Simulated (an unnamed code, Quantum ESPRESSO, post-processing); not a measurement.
Entries from a set of simulations; values are calculated unless marked as measured.

**Ballistic transmission: 4 layers of MgO(001) between V(100) leads**

The cell holds 28 atoms: 20 V, 4 O and 4 Mg. Cell: a = 2.990 Å, b = 2.990 Å, c = 38.995 Å, α = 90.0°, β = 90.0°, γ = 90.0°. It derives from MgO. Regions: left lead, 10 atoms (10 V); channel, 8 atoms (4 O and 4 Mg); right lead, 10 atoms (10 V). The structure is stacked along c, and the current runs across the ab planes.

* method: plane-wave DFT, PBE, GBRV ultrasoft pseudopotentials (and 3 further levels or steps)
* program: Quantum ESPRESSO 7.5, the unnamed code and post-processing
* settings of one run: cutoff 40 Ry, smearing, Marzari-Vanderbilt smearing, smearing width 0.01 Ry, SCF threshold 1.00e-7 Ry, gbrv-pbe-1.5 potentials, 8×8×1 k-mesh, mpi ranks 4, pools 4, omp threads 1, 4 layers
* notes: This run has no spin polarisation, although V can carry a moment. Points with over 2.5 times the mean carry 58 % of T, so the mean leans on few points, and the mesh was not tested. The geometry is as built, not relaxed, and the leads are short. A semilocal barrier gap is too small, so real barriers mostly pass less.
* conductance from T at the Fermi level, a cell (G₀ = 2e²/h): 1.7e-4 G₀
* conductance per area: 0.148 S/μm²
* lead channels per spin: 2.59
* the same conductance by the unnamed code: 1.4e-4 G₀

The junction conducts 1.7e-4 G₀ a cell at the Fermi level (PBE, GBRV ultrasoft). At the Fermi level the junction passes 0.0066 % of what the leads offer, the tunnelling regime.

Measured cost (PBE, MgV5O, 28 atoms), on shared hosts:

| program | run | k-mesh | cutoff | hardware | wall time |
| --- | --- | --- | --- | --- | --- |
| unnamed code | SCF and transmission | 8×8×1 | 420 eV | 4 threads of Arm Neoverse N1 | 87 s |

Each time is that of one step. Some steps read the files of earlier runs, which need not all be listed here.

[Hosts, paths, dates, database ids (printed as entryN), source tags and the programs' standing remarks are cut or masked in the printed files.]

[Maps of the electrostatic potential energy from the unnamed code leave out the sawtooth potential of an applied field or a dipole correction, so their vacuum need not be flat; planar profiles and work functions include it.]
